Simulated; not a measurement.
## Ba on Al(100), ontop start, 2x2 cell: photoemission fingerprints

What would XPS and UPS show for Ba on Al(100), ontop start, 2x2 cell? Spin–orbit coupling is left out of the bands throughout.

Main program and level: unnamed code; DFT, PBE, plane-wave PAW, default files, scalar-relativistic.

## Step 1: The structure

The cell holds 5 atoms: 5 Al. Cell: a = 2.857 Å, b = 2.857 Å, c = 23.080 Å, α = 90.0°, β = 90.0°, γ = 90.0°. It derives from Al. Vacuum lies along c.

## Step 2: The clean face

The clean face is the reference for what the added atoms change.

Contents of input.yaml:

```yaml
crystal:
  lattice:
    - [2.856711396, 0.0, 0.0]
    - [0.0, 2.856711396, 0.0]
    - [0.0, 0.0, 23.08]
  atoms:
    - { symbol: Al, position: [0.0, 0.0, 0.675043328] }
    - { symbol: Al, position: [0.5, 0.5, 0.587521664] }
    - { symbol: Al, position: [0.0, 0.0, 0.5] }
    - { symbol: Al, position: [0.5, 0.5, 0.412478336] }
    - { symbol: Al, position: [0.0, 0.0, 0.324956672] }
kpoints:
  mp_grid: { grid: [14, 14, 1] }
scf:
  occupations: { method: fermi_dirac, width: 0.05 }
  n_extra_bands: 12
hamiltonian:
  xc: pbe
  pseudopotentials: { kind: paw }
output:
  forces: true
  write_potential: true
  volumetric_format: []
  dos:
    projected: true
    de: 0.05
    e_range: [-30, 12]
    method: { smearing: { sigma: 0.1, scheme: gaussian } }
efield:
  axis: 3
  dipole_correction: true
relax:
  f_tol: 0.03
  max_steps: 50
  constraints: [{ sites: [2, 3, 4] }]
```

Launch:

```
$ dft run input.yaml --threads 4 --pin off --max-ram 12288MiB --backend cpu --events-out ev --progress --plain --runs-dir out
```

Numbers of over 12 decimals in the logs are rounded to 6 here.

Log:

```text
scf.n_extra_bands = 12 over 8 filled bands (N_el = 15.0): the run solves 20 bands
Engine: dft, x86_64-unknown-linux-gnu
Pseudopotentials: kind: paw
Pseudopotential: Al, paw, valence charge 3, recommended cutoff 420 eV (normal), Al.paw
Functional definition: PBE
  parameter kappa = 0.804
  parameter beta = 0.066725
  exchange = pbe_x(kappa = kappa, mu = beta*pi^2/3)
  correlation = pbe_c(beta = beta)
Crystal: 5 atoms, lattice volume = 188.351 Å³
Basis set: ecut = 420 eV, 3697 PW (Γ), exchange–correlation on 40×40×320 points (8 copies of the dense FFT grid, shifted against one another)
Bands: 20, of which v1, the nominal top of the filled ones, is band 8 counted from 1 (7 counted from 0)
Symmetry: 8 space group operations
k-points: 36 of 196
Non-local potential: Al, projectors of the file, l = 0: 2, l = 1: 2, l = 2: 1
PAW form: soft (Blöchl's): semilocal exchange-correlation on the pseudo side does not see the compensation charge
PAW one-centre angular grid: Al, 110 points (default); XC on 64 Gauss nodes
Initial density: superposition of atomic densities (neutral atoms: chi_scale 0, normalization atom), corrected by the library's trained network
Initial wavefunctions: pseudopotential atomic-orbital guess
Functional: x = pbe(κ = 0.804, μ = 0.219515), c = pbe(β = 0.066725)
SCF iter   1: F=—  HF=-2686.563467 eV  |F-HF|=—  |Δ(HF+E_count)|=         —  Δρ=1.00e-3  dr2=5.78e-3  ethr=1.77e-3  p=0.000 e·Å  D=1.79e-14 V/Å  ΔV_dip=-0.00 eV  dr2_dipole=6.12e-7  V_vac-E_F(+/−)=4.17/4.17 eV  ⟨swp⟩=9.0  Hψ=5499  notcnv=0  defer=48
efield: sawtooth ramp at fractional position 0.9500 (placed from the atoms, in the widest stretch of the axis that holds none; the zero of the levels goes with the place), width 0.1000; the density the first Hamiltonian is built on has a dipole p = 0.000 e·Å; the dipole correction subtracts the counter field D = 1.79e-14 V/Å, which shifts the + side's vacuum level by -0.00 eV against the − side's; the planar-averaged density in the ramp window peaks in size at 1.2e-4 e/Å³
preconditioner: auto → LDOS  [metal: Δε(μ)=0.010 eV  Ē_g=8.641 eV  σ=0.050 eV  W_gap=0.05  n_scr=12 (ndim 8)  ℏωp=10.5 eV  f_vac=0.443  D(μ)=3.04/eV (n_scr^D=12)  β→1.0]
SCF iter   2: F=—  HF=-2686.563273 eV  |F-HF|=—  |Δ(HF+E_count)|=   1.95e-4  Δρ=3.86e-4  dr2=6.46e-4  ethr=3.85e-5  p=-0.000 e·Å  D=-7.04e-7 V/Å  ΔV_dip=0.00 eV  dr2_dipole=4.81e-7  V_vac-E_F(+/−)=4.29/4.29 eV  ⟨swp⟩=2.9  Hψ=1506  notcnv=0  defer=140
SCF iter   3: F=—  HF=-2686.563384 eV  |F-HF|=—  |Δ(HF+E_count)|=   1.11e-4  Δρ=1.05e-4  dr2=1.30e-4  ethr=4.31e-6  p=-0.000 e·Å  D=-2.58e-6 V/Å  ΔV_dip=0.00 eV  dr2_dipole=2.83e-8  V_vac-E_F(+/−)=4.29/4.29 eV  ⟨swp⟩=2.5  Hψ=892  notcnv=0  defer=140
iter 4 did not close the SCF: its close was put off for the readings that it lacked (scf_convergence_deferred on its scf_iter line)
SCF iter   4: F=-2686.563384 eV  HF=-2686.563380 eV  |F-HF|=4.02e-6  |Δ(HF+E_count)|=   3.75e-6  Δρ=3.29e-5  dr2=3.48e-6  ethr=8.69e-7  p=0.000 e·Å  D=7.80e-7 V/Å  ΔV_dip=-0.00 eV  dr2_dipole=1.31e-9  V_vac-E_F(+/−)=4.28/4.28 eV  ⟨swp⟩=2.3  Hψ=771  notcnv=0  defer=139
iter 5 did not close the SCF: its close was put off for the readings that it lacked (scf_convergence_deferred on its scf_iter line)
SCF iter   5: F=-2686.563385 eV  HF=-2686.563385 eV  |F-HF|=2.34e-7  |Δ(HF+E_count)|=   4.92e-6  Δρ=6.50e-6  dr2=1.37e-7  ethr=2.32e-8  p=0.000 e·Å  D=6.72e-8 V/Å  ΔV_dip=-0.00 eV  dr2_dipole=1.14e-10  V_vac-E_F(+/−)=4.28/4.28 eV  ⟨swp⟩=2.5  Hψ=993  notcnv=0  defer=139
SCF iter   6: F=-2686.563385 eV  HF=-2686.563385 eV  |F-HF|=5.95e-9  |Δ(HF+E_count)|=   2.63e-7  Δρ=1.50e-6  dr2=1.34e-8  ethr=9.15e-10  p=0.000 e·Å  D=3.14e-7 V/Å  ΔV_dip=-0.00 eV  dr2_dipole=5.64e-11  V_vac-E_F(+/−)=4.28/4.28 eV  ⟨swp⟩=13.4  Hψ=5204  notcnv=0
SCF 1 converged in 6 iterations: F = -2686.563385 eV  dr2 = 1.34e-8
  greatest PAW one-centre occupation: 0.476 electrons in one spin orbital (limit 2), on the Al atom at site 4 (counted from 0), in its partial waves of l = 0
relax step   1: F+E_penalty+E_count = -2686.56338523 eV  Δ(F+E_penalty+E_count) = +0.000e0 eV  max|allowed force component| = 7.741e-2 eV/Å  Δτ_max = 0.0000 Å  (6 SCF iters, dr2 threshold 2.25e-5 eV, accepted)
Initial density: handed on by an earlier stage of this run
Initial wavefunctions: those handed on with the density
iter 1 solved again at ethr=1.84e-4 eV; its pass at ethr=3.10e-3 eV (dr2=2.76e-2 eV) is discarded
SCF iter   1: F=—  HF=-2686.567429 eV  |F-HF|=—  |Δ(HF+E_count)|=         —  Δρ=9.74e-4  dr2=2.57e-2  ethr=1.84e-4  p=0.000 e·Å  D=3.10e-7 V/Å  ΔV_dip=-0.00 eV  dr2_dipole=6.62e-5  V_vac-E_F(+/−)=4.27/4.27 eV  ⟨swp⟩=2.0  Hψ=3077  notcnv=0  defer=165
efield: sawtooth ramp at fractional position 0.9500 (handed on by an earlier solve), width 0.1000; the density the first Hamiltonian is built on has a dipole p = 0.000 e·Å; the dipole correction subtracts the counter field D = 3.10e-7 V/Å, which shifts the + side's vacuum level by -0.00 eV against the − side's; the planar-averaged density in the ramp window peaks in size at 1.2e-6 e/Å³
preconditioner: auto → LDOS  [metal: Δε(μ)=0.017 eV  Ē_g=8.573 eV  σ=0.050 eV  W_gap=0.08  n_scr=12 (ndim 8)  ℏωp=10.5 eV  f_vac=0.437  D(μ)=3.34/eV (n_scr^D=12)  β→1.0]
SCF iter   2: F=—  HF=-2686.565454 eV  |F-HF|=—  |Δ(HF+E_count)|=   1.97e-3  Δρ=3.57e-4  dr2=1.93e-3  ethr=1.71e-4  p=0.000 e·Å  D=4.79e-4 V/Å  ΔV_dip=-0.01 eV  dr2_dipole=1.66e-4  V_vac-E_F(+/−)=4.28/4.29 eV  ⟨swp⟩=1.7  Hψ=616  notcnv=0  defer=165
SCF iter   3: F=—  HF=-2686.565228 eV  |F-HF|=—  |Δ(HF+E_count)|=   2.26e-4  Δρ=1.48e-4  dr2=2.77e-4  ethr=1.29e-5  p=0.001 e·Å  D=7.01e-4 V/Å  ΔV_dip=-0.02 eV  dr2_dipole=1.55e-5  V_vac-E_F(+/−)=4.27/4.29 eV  ⟨swp⟩=2.0  Hψ=888  notcnv=0  defer=165
SCF iter   4: F=—  HF=-2686.565211 eV  |F-HF|=—  |Δ(HF+E_count)|=   1.73e-5  Δρ=2.12e-5  dr2=3.01e-6  ethr=1.85e-6  p=0.001 e·Å  D=6.05e-4 V/Å  ΔV_dip=-0.01 eV  dr2_dipole=4.40e-8  V_vac-E_F(+/−)=4.27/4.29 eV  ⟨swp⟩=1.6  Hψ=613  notcnv=0  defer=165
SCF iter   5: F=—  HF=-2686.565542 eV  |F-HF|=—  |Δ(HF+E_count)|=   3.31e-4  Δρ=7.79e-6  dr2=4.04e-7  ethr=2.01e-8  p=0.001 e·Å  D=6.04e-4 V/Å  ΔV_dip=-0.01 eV  dr2_dipole=4.14e-8  V_vac-E_F(+/−)=4.27/4.29 eV  ⟨swp⟩=2.1  Hψ=932  notcnv=0  defer=165
SCF iter   6: F=-2686.565542 eV  HF=-2686.565542 eV  |F-HF|=7.32e-9  |Δ(HF+E_count)|=   1.49e-8  Δρ=1.95e-6  dr2=2.69e-8  ethr=6.67e-10  p=0.001 e·Å  D=6.12e-4 V/Å  ΔV_dip=-0.01 eV  dr2_dipole=1.06e-8  V_vac-E_F(+/−)=4.27/4.29 eV  ⟨swp⟩=15.1  Hψ=4861  notcnv=0
SCF 2 converged in 6 iterations: F = -2686.565542 eV  dr2 = 2.69e-8
  greatest PAW one-centre occupation: 0.477 electrons in one spin orbital (limit 2), on the Al atom at site 0 (counted from 0), in its partial waves of l = 0
relax step   2: F+E_penalty+E_count = -2686.56554158 eV  Δ(F+E_penalty+E_count) = -2.156e-3 eV  max|allowed force component| = 2.182e-2 eV/Å  Δτ_max = 0.0635 Å  (6 SCF iters, accepted)
NSCF: frozen V_eff on 36 k-points
the band table was solved once a step of the walk had ended and its energy, with any forces and stress, was formed, with the checks that follow a solve (6160 applications of the Hamiltonian). They found nothing against the state; the energy, forces and stress were not computed again (output.eigenvalues in the input reference)
WARN: The input density's exchange-correlation potential varies sharply where the density is thin. Do not read a vacuum level from v_tot or v_xc, or from such a field of the output density. On a cell that repeats whose density bears no net charge and no dipole along the vacuum's axis use v_es (v_loc + v_h of the components); under efield.dipole_correction with no amplitude use v_es + v_field, which holds any external [...]
SCF converged after 6 iterations
Free energy (F): -2686.565542 eV
Harris-Foulkes:  -2686.565542 eV  (|F-HF|=7.32e-9)
Internal energy: -2686.540505 eV  (E = F + TS)
E sigma→0 (E₀):  -2686.553023 eV
Entropy (-TS):   -0.025036 eV (-5.007 meV/atom)
Fermi energy:    1.121737 eV
Dipole field:    D = 0.000755 V/Å  (p = 0.000786 e·Å, saw-weighted, corrected)
Work function:   Φ+ = 4.2723 eV   Φ− = 4.2897 eV
Levels:          The Fermi level and band energies are counted from a zero that moves with the ramp; work functions are not
--- Per-component energies (eV) ---
  E_band       = -44.783108
  E_kinetic    = 108.490489
  E_local      = -2947.065142  (includes V_loc(G=0)·N_el)
  E_nonlocal   = 52.319272
  E_hartree    = 1450.174418
  E_xc         = -195.653782
  E_vxc        = -140.717444  (∫ρ·V_xc dr)
  E_paw        = -2336.479909  (= ΣΔE_a)
  E_vpaw       = -18.155421  (= ΣTr[D̂ρ^β])
  E_aug_tail   = -0.000011  (compensation charges beyond the density's cutoff)
  E_efield     = 0.000000  (sawtooth field / dipole correction)
  E_vefield    = -0.000208  (∫n·V_field dr)
  E_ewald      = 1181.674159
  E_smearing   = -0.025036  (= −TS)
  E_closure    = 0.000000  (closes the sum)
  Σ components = -2686.565542   (vs F -2686.565542, Δ=0.00e0)
--- Forces (eV/Å), atoms counted from 1 ---
  atom   1  Al    -0.00000000     0.00000000    -0.01418725
  atom   2  Al     0.00000000     0.00000000     0.02182274
  atom   3  Al     0.00000000     0.00000000     0.08292747
  atom   4  Al    -0.00000000    -0.00000000    -0.00649646
  atom   5  Al    -0.00000000    -0.00000000    -0.08409896
  max |Σ_I F_I| component: 3.25e-5 eV/Å
--- Band table (eV; the first three rows and the last of 36) ---
  k-point 0: bands = [... 4 lower, -2.8504, -0.9852, 2.0760, 4.1664, 5.0401, 6.1710, 6.3111, 6.7111, ... 8 higher]
  k-point 1: bands = [... 4 lower, -2.7607, -0.8995, 2.1603, 4.2520, 5.0173, 5.1425, 5.8641, 6.2814, ... 8 higher]
  k-point 2: bands = [... 4 lower, -2.4922, -0.6429, 2.3760, 3.0957, 3.8695, 4.5609, 5.2711, 5.4119, ... 8 higher]
  k-point 35: bands = [... 4 lower, -0.1533, -0.0682, 0.6085, 0.7750, 0.7750, 1.0606, 2.1221, 2.4564, ... 8 higher]
--- Relaxed structure (2 steps of the walk, 2 accepted, 0 SCFs on fresh bases) ---
  F+E_penalty+E_count = -2686.56554158 eV   max|allowed force component| = 2.182e-2 eV/Å
  atoms:
    - { symbol: Al, position: [4.3180449520819856e-18, 0.0, 0.677794] }
    - { symbol: Al, position: [0.5, 0.5, 0.588761] }
    - { symbol: Al, position: [0.0, 0.0, 0.500000] }
    - { symbol: Al, position: [0.5, 0.5, 0.412478] }
    - { symbol: Al, position: [0.0, 0.0, 0.324957] }
```

Run time: 5 s. Hardware: 4 threads of Intel Xeon 6975P-C (Granite Rapids), shared host; peak memory 0.54 GiB; 18 s of CPU time.

Step by step:

```csv
step,energy less that of the first step (eV),largest force component (eV/Å)
1,0.0000,0.0774
2,-0.0022,0.0218
```

Forces are held to the 8 operations that the run works with; a distortion that breaks them can't arise in this run.

The atoms that moved most (Å):

```csv
atom,dx,dy,dz,length
Al1,0.000,0.000,0.063,0.063
Al2,0.000,0.000,0.029,0.029
```

This step gave:

```
free energy                                    : -2686.5655 eV
energy at zero smearing                        : -2686.5530 eV
smearing term TS                               : 0.02504 eV
Fermi energy                                   : 1.122 eV
symmetry operations                            : 8
zero of energy                                 : Fermi level
share of occupied states in no projected shell : 0.015 of the occupied states in the window
DOS at the Fermi level                         : 3.269 states/eV/cell
work function, upper face                      : 4.274 eV
work function, lower face                      : 4.288 eV
```

The DOS has structure finer than the step of the table below, so its rows give means over 0.5 eV, whole bins alone (the curve runs from -12.5 to 4.92 eV). Peaks (eV: height): total -1.77: 3.60, 0.03: 3.45, 2.42: 3.85, 3.23: 3.21, 3.83: 3.32, 4.22: 4.66, 4.83: 4.39; Al 3p -1.77: 2.47, 0.03: 2.52, 2.42: 2.37, 3.02: 2.08, 3.83: 2.12, 4.22: 2.83, 4.83: 2.52; Al 3s -6.08: 0.817, -3.17: 0.902, -1.77: 1.06, 0.82: 1.02, 2.42: 1.07, 3.23: 0.856, 4.22: 0.879.

The DOS by E, zero at the Fermi level; means over each step; values in states/eV/cell:

```csv
E (eV),total,Al 3p,Al 3s
-11.5,0,0,0
-11.0,0.0287,0.00541,0.0233
-10.5,0.340,0.111,0.229
-10.0,0.417,0.203,0.213
-9.5,0.649,0.345,0.303
-9.0,0.735,0.436,0.297
-8.5,0.825,0.514,0.309
-8.0,0.919,0.573,0.344
-7.5,1.20,0.769,0.428
-7.0,0.997,0.656,0.338
-6.5,1.06,0.680,0.376
-6.0,1.66,1.07,0.576
-5.5,1.25,0.816,0.427
-5.0,1.69,1.08,0.589
-4.5,1.15,0.768,0.368
-4.0,1.84,1.14,0.679
-3.5,1.77,1.15,0.596
-3.0,1.81,1.20,0.589
-2.5,2.04,1.33,0.667
-2.0,2.20,1.56,0.591
-1.5,1.82,1.31,0.471
-1.0,2.30,1.60,0.632
-0.5,2.30,1.59,0.624
0.0,2.20,1.65,0.464
0.5,1.83,1.17,0.564
1.0,2.74,1.84,0.720
1.5,2.38,1.60,0.593
2.0,2.38,1.60,0.567
2.5,2.97,1.88,0.774
3.0,2.56,1.68,0.562
3.5,2.64,1.63,0.558
4.0,3.43,2.03,0.628
4.5,3.24,1.84,0.510
```

This run's widths, added to any smearing of the DOS itself: Gaussian 0.2 eV, Lorentzian 0.05 eV plus 0.05 an eV of depth. Table of intensity by binding energy, zero at the Fermi level; values in % of the maximum within 13 eV:

```csv
binding energy (eV),21.2 eV,60 eV,1253.6 eV,1486.7 eV,9251.7 eV
-1.0,1.40,1.33,1.42,1.42,1.44
-0.5,2.48,2.42,2.50,2.50,2.53
0.0,43.9,45.2,44.2,44.1,43.6
0.5,89.3,89.8,90.1,90.1,90.7
1.0,90.5,91.1,90.9,90.9,90.9
1.5,65.0,66.6,65.1,65.0,64.5
2.0,77.7,79.3,77.3,77.1,76.4
2.5,87.8,79.8,88.4,89.0,91.6
3.0,74.9,67.1,75.7,76.1,78.4
3.5,77.7,67.8,78.9,79.5,82.6
4.0,81.7,69.2,82.9,83.7,87.7
4.5,55.1,48.0,56.0,56.3,58.2
5.0,70.1,59.4,71.3,71.9,74.8
5.5,58.5,50.3,59.2,59.7,61.8
6.0,66.4,55.9,67.4,68.0,70.7
6.5,51.4,43.1,52.3,52.8,55.0
7.0,45.9,38.4,46.9,47.3,49.3
7.5,50.2,41.2,51.3,51.8,54.2
8.0,43.7,35.1,44.8,45.2,47.6
8.5,38.4,29.8,39.6,40.1,42.4
9.0,34.5,25.7,35.7,36.3,38.8
9.5,32.3,22.6,33.7,34.3,37.2
10.0,24.5,15.8,25.9,26.5,29.2
10.5,18.5,10.8,19.9,20.4,23.0
11.0,7.80,4.62,8.34,8.55,9.62
11.5,-,2.07,3.37,3.45,3.81
12.0,-,1.30,1.99,2.03,2.22
```

Maxima picked by a test of local sharpness, so broad peaks and shoulders can be missing; peaks within 0.45 eV of a curve's cut are left out. Valence peaks, by row, the first 40 of 59 rows:

```csv
photon energy (eV),binding energy (eV),height (% of the maximum within 13 eV),main shell,its share (%)
21.2,9.05,34.69,Al 3s,86.26
21.2,8.15,44.63,Al 3s,84.53
21.2,7.45,50.61,Al 3s,83.41
21.2,6.1,68.5,Al 3s,83.03
21.2,4.95,70.27,Al 3s,82.98
21.2,3.9,83.82,Al 3s,84.34
21.2,3.2,85.45,Al 3s,81.8
21.2,2.5,88.47,Al 3s,81.81
21.2,1.8,100,Al 3s,77.68
21.2,1,91.65,Al 3s,77
21.2,0.7,91.77,Al 3s,78.89
21.2,0.1,56.53,Al 3s,74.5
60,9,25.76,Al 3s,54.21
60,8.15,35.48,Al 3s,51.95
60,7.45,41.62,Al 3p,50.43
60,6.1,57.52,Al 3p,50.4
60,5,59.45,Al 3p,50.83
60,3.9,70.98,Al 3s,50.62
60,3.2,75.79,Al 3p,53.76
60,2.5,80.32,Al 3p,53.81
60,1.8,100,Al 3p,60.4
60,1,92.43,Al 3p,62.51
60,0.65,91.45,Al 3p,61.47
1254,9.1,36.02,Al 3s,88.88
1254,8.2,45.77,Al 3s,87.24
1254,7.45,51.76,Al 3s,86.28
1254,6.1,69.66,Al 3s,85.87
1254,4.95,71.46,Al 3s,85.86
1254,3.9,85,Al 3s,87.12
1254,3.2,86.53,Al 3s,84.93
1254,2.5,89.09,Al 3s,84.95
1254,1.8,100,Al 3s,81.43
1254,1,92.12,Al 3s,81.02
1254,0.7,92.21,Al 3s,82.7
1254,0.1,56.76,Al 3s,78.88
1487,9.1,36.55,Al 3s,90.67
1487,8.2,46.29,Al 3s,89.27
1487,7.45,52.26,Al 3s,88.44
1487,6.1,70.26,Al 3s,88.08
1487,4.95,72.07,Al 3s,88.08
```

From the Fermi level. The planar mean, electrostatic potential by z:

z (Å), planar mean, electrostatic potential (eV) and a bar from the least value:
```
      0.0       4.28 ##############################
      0.5       4.28 ##############################
      1.0       4.29 ##############################
      1.5       4.29 ##############################
      2.0       4.29 ##############################
      2.5       4.29 ##############################
      3.0       4.29 ##############################
      3.5       4.29 ##############################
      4.0       4.28 ##############################
      4.5       4.26 ##############################
      5.0       4.20 ##############################
      5.5       3.96 #############################
      6.0       3.14 ###########################
      6.5       0.55 ###################
      7.0      -4.66 ####
      7.5      -5.87 #
      8.0      -5.09 ###
      8.5      -2.11 ###########
      9.0      -5.07 ###
      9.5      -6.06 
     10.0      -5.30 ##
     10.5      -2.17 ###########
     11.0      -4.97 ###
     11.5      -6.07 
     12.0      -5.36 ##
     12.5      -2.04 ############
     13.0      -4.61 ####
     13.5      -6.03 
     14.0      -5.55 ##
     14.5      -2.19 ###########
     15.0      -4.14 ######
     15.5      -5.84 #
     16.0      -5.41 ##
     16.5      -0.96 ###############
     17.0       2.67 #########################
     17.5       3.81 #############################
     18.0       4.15 ##############################
     18.5       4.24 ##############################
     19.0       4.26 ##############################
     19.5       4.27 ##############################
     20.0       4.27 ##############################
     20.5       4.27 ##############################
     21.0       4.27 ##############################
     21.5       4.27 ##############################
     22.0       4.27 ##############################
     22.5       4.28 ##############################
```

Recipe: projected DOS times atomic cross section and asymmetry factor (linear light, 0° from the polarisation), occupied states only, Fermi edge at 300 K, a Lorentzian width of 0.05 eV growing by 0.05 eV per eV of binding energy, and a resolution of 0.2 eV. Each atom is damped by exp[−depth/(λ cos θ)], θ = 45° from the normal, λ from the universal curve. Curves are cut 10 eV under the photon energy, above any shell that the free atom's threshold puts out of reach, or at the lower edge of the window: 11.2 eV at 21.2 eV, 12.5 eV at 60 eV, 12.5 eV at 1253.6 eV, 12.5 eV at 1486.7 eV and 12.5 eV at 9251.7 eV. Matrix elements of the solid and inelastic losses aren't modelled, nor non-dipole terms, which matter above 3 keV.

How the area divides among the shells (%):

```csv
shell,21.2 eV,60 eV,1253.6 eV,1486.7 eV,9251.7 eV
Al 3s,81.8,45.8,84.9,87.3,98.3
Al 3p,18.2,54.2,15.1,12.7,1.7
```

Cross sections used, in Mb an electron:

```csv
shell,21.2 eV,60 eV,1253.6 eV,1486.7 eV,9251.7 eV
Al 3s,0.15,0.11,5.1e-4,3.5e-4,2.9e-6
Al 3p,0.070,0.084,6.9e-5,4.0e-5,5.9e-8
```

At the Fermi level the DOS is 3.27 states/eV a cell, and on the broadened curves Al 3p holds 72 % of the total there.

(Continued in part 2 of 5.)

[Logs are printed without paths, hosts, clocks, repeated set-up lines and the standing remarks that a program may print on its own settings, such as how far it seeks lower states.]

[Hosts, paths, dates, database ids (printed as entryN), source tags and the programs' standing remarks are cut or masked in the printed files.]

[Maps of the electrostatic potential energy from the program leave out the sawtooth potential of an applied field or a dipole correction, so their vacuum need not be flat; work functions include it.]
